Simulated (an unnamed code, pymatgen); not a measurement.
**BaTi₂Cu₂, a series: vacancies on the Cu site 2**

```cif
data_sample
_cell_length_a 4.58535
_cell_length_b 4.58535
_cell_length_c 10.11698
_cell_angle_alpha 90.0000
_cell_angle_beta 90.0000
_cell_angle_gamma 90.0000
_space_group_name_H-M_alt 'I4/mmm'
_space_group_IT_number 139
loop_
_space_group_symop_operation_xyz
  'x,y,z'
  '-x,-y,-z'
  '-y,x,z'
  'y,-x,-z'
  '-x,-y,z'
  'x,y,-z'
  'y,-x,z'
  '-y,x,-z'
  'x,-y,-z'
  '-x,y,z'
  '-y,-x,-z'
  'y,x,z'
  '-x,y,-z'
  'x,-y,z'
  'y,x,-z'
  '-y,-x,z'
  'x+1/2,y+1/2,z+1/2'
  '-x+1/2,-y+1/2,-z+1/2'
  '-y+1/2,x+1/2,z+1/2'
  'y+1/2,-x+1/2,-z+1/2'
  '-x+1/2,-y+1/2,z+1/2'
  'x+1/2,y+1/2,-z+1/2'
  'y+1/2,-x+1/2,z+1/2'
  '-y+1/2,x+1/2,-z+1/2'
  'x+1/2,-y+1/2,-z+1/2'
  '-x+1/2,y+1/2,z+1/2'
  '-y+1/2,-x+1/2,-z+1/2'
  'y+1/2,x+1/2,z+1/2'
  '-x+1/2,y+1/2,-z+1/2'
  'x+1/2,-y+1/2,z+1/2'
  'y+1/2,x+1/2,-z+1/2'
  '-y+1/2,-x+1/2,z+1/2'
loop_
_atom_site_label
_atom_site_type_symbol
_atom_site_fract_x
_atom_site_fract_y
_atom_site_fract_z
_atom_site_occupancy
  Ba1 Ba 0.000000 0.000000 0.000000 1
  Cu1 Cu 0.500000 0.000000 0.250000 1
  Ti1 Ti 0.000000 0.000000 0.34718 1
```

A made-up structure: cell and coordinates come from a PBEsol relaxation of a made-up starting structure.

The pattern is calculated, not measured: kinematic powder X-ray diffraction, neutral independent atoms without anomalous dispersion, Lorentz-polarisation factor of an unpolarised beam without monochromator (pymatgen; isotropic B of 0.45 Å² (Ba), 0.71 Å² (Cu) and 0.8 Å² (Ti)).

Radiation: Cr Kα (mean) X-rays, λ = 2.291 Å; lines of intensity 0.1 or more. Sites are counted in the order of the table. The series: vacancies on the Cu site 2. At x = 0.3 the mixed sites hold 0.7 Cu (multiplicity 4), and the other members scale with x.

The cell is held, so positions stay and only intensities move (strongest line of each pattern = 100).

| 2θ (°) | hkl | x = 0 | 0.05 | 0.3 |
| --- | --- | --- | --- | --- |
| 26.18 | 002 | 4.0 | 3.0 | <0.1 |
| 31.84 | 101 | 32.7 | 34.7 | 37.7 |
| 41.38 | 110 | 11.6 | 14.3 | 28.8 |
| 49.62 | 112 | 100.0 | 100.0 | 78.5 |
| 49.88 | 103 | 86.8 | 92.1 | 100.0 |
| 53.86 | 004 | 13.7 | 13.6 | 9.9 |
| 59.95 | 200 | 67.1 | 68.5 | 60.7 |
| 66.54 | 202 | 1.0 | 0.7 | <0.1 |
| 69.50 | 211 | 8.6 | 9.1 | 9.9 |
| 70.12 | 114 | 3.5 | 3.1 | 0.8 |
| 76.46 | 105 | 8.0 | 8.5 | 9.2 |
| 81.65 | 213 | 42.2 | 44.7 | 48.6 |
| 84.81 | 204 | 16.1 | 16.0 | 11.9 |
| 85.59 | 006 | 0.6 | 0.7 | 1.5 |
| 89.92 | 220 | 22.9 | 23.3 | 20.7 |

Among lines that reach an intensity of 2 and stay in both lists, at x = 0.3 110 rises most in proportion (11.6 to 28.8) and 114 falls most (3.5 to 0.8). Each list is scaled to its own strongest line, so a change of that line moves all others; ratios of lines are what counts.

Q: Read x from I(110) = 17.49, I(114) = 2.65.

The ratio I(110)/I(114) runs 3.282 at 0, 4.634 at 0.05, 35.580 at 0.3. The sample's 6.600 interpolates to 0.093 on a logarithmic scale of the ratio; the value used was 0.1.

The same ends with neutrons of λ = 2.52 Å (no thermal factor), 2θ from 10° to 80°, the lines of either list (24 at most); a dash means under 0.1:

| 2θ (°) | hkl | x = 0 | 0.3 |
| --- | --- | --- | --- |
| 28.85 | 002 | 9.7 | 2.7 |
| 35.12 | 101 | 33.9 | 53.2 |
| 45.74 | 110 | 38.6 | 32.5 |
| 54.98 | 112 | 100.0 | 100.0 |
| 55.27 | 103 | 0.5 | 0.7 |
| 59.76 | 004 | 27.9 | 29.5 |
| 66.68 | 200 | 13.3 | 9.1 |
| 74.23 | 202 | 8.0 | 2.2 |
| 77.65 | 211 | 19.2 | 30.2 |
| 78.37 | 114 | 3.0 | - |

Measured cost of this study's runs, whether or not they are used above (BaTi2Cu2), all on 4 threads of Arm Neoverse V2, shared host:

| program | run | level | atoms | k-mesh | cutoff | runs | wall time |
| --- | --- | --- | --- | --- | --- | --- | --- |
| pymatgen | X-ray powder pattern | – | – | – | – | 3 | 1.1 s each |
| pymatgen | neutron powder pattern | – | – | – | – | 2 | 1.1 s each |
| unnamed code | cell relaxation | PBEsol, spin-polarised | 5 | 9×9×9 | 420 eV | 1 | 2.2 min |

[Logs are printed without paths, hosts, clocks, repeated set-up lines and the standing remarks that a program may print on its own settings, such as how far it seeks lower states.]

[A formula made up here can match a known compound.]
